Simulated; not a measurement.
# 1T-GeClBr bilayer, like faces together: gap against applied field, fitted and tested on a withheld row

System: 1T-GeClBr bilayer, like faces together, 2 Br, 2 Ge and 2 Cl in the cell. Cell as run: a = 3.949, b = 3.949, c = 27.159 Å, angles 90.0, 90.0, 120.0°, 6 atoms. From the study “1T-GeClBr bilayer (like faces together) in a perpendicular field”.

Method: plane-wave DFT, PBE-D3(BJ), built-in PAW; response to a field along the normal, atoms held. The program's warnings: xc potential rough in thin density. Semilocal functionals give gaps that are too small, and excitons are not included. The field series itself is without spin-orbit coupling.

The smaller of the gaps on the path and on the k-mesh, counted as 0 under 0.03 eV.

The table, with one value held back:

```tsv
applied field (V/Å)	gap (eV)
-0.3	2.0810
-0.1	2.4223
0	2.5230
0.1	?
0.5	1.6877
```

**Question.** Fit the rows given and predict the gap at applied field = 0.1 V/Å.

**Law.** A field shifts band edges to first order where they sit on different layers and to second order through mixing, so the gap is fitted as a parabola in the field. In symbols, E_g = c0 + c1 F + c2 F², with gap in eV.

**Fit.** Least squares on 4 rows gives c0 = 2.508, c1 = 0.284828 and c2 = -3.84711.

```tsv
applied field (V/Å)	computed	fit	computed − fit
-0.3	2.0810	2.07631	0.00469
-0.1	2.4223	2.44105	-0.01875
0	2.5230	2.50800	0.01500
0.5	1.6877	1.68864	-0.00094
```

The linear term is 0.285 eV per V/Å and the quadratic one -3.85 eV per (V/Å)².

**Prediction.** At applied field = 0.1 V/Å the law predicts 2.49801 eV. The computed value is 2.3789 eV, 0.11911 below the prediction (4.8 % of it). The row lies between fitted rows, so this is an interpolation.

So the prediction fails: the law follows the fitted rows but not this one.

Measured cost of this study's runs, whether or not they are used above (PBE-D3(BJ), GeBrCl, 6 atoms, k-mesh 18×18×1, cutoff 420 eV), all on 4 threads of Arm Neoverse V1, shared host:

| run | runs | wall time |
| --- | --- | --- |
| SCF, bands and DOS | 2 | 31 to 35 s each |
| SCF and bands | 3 | 25 to 26 s each |

[Logs are printed without paths, hosts, clocks, repeated set-up lines and the standing remarks that a program may print on its own settings, such as how far it seeks lower states.]

[Hosts, paths, dates, database ids (printed as entryN), source tags and the programs' standing remarks are cut or masked in the printed files.]

[Maps of the electrostatic potential energy from the program leave out the sawtooth potential of an applied field or a dipole correction, so their vacuum need not be flat; planar profiles and work functions include it.]
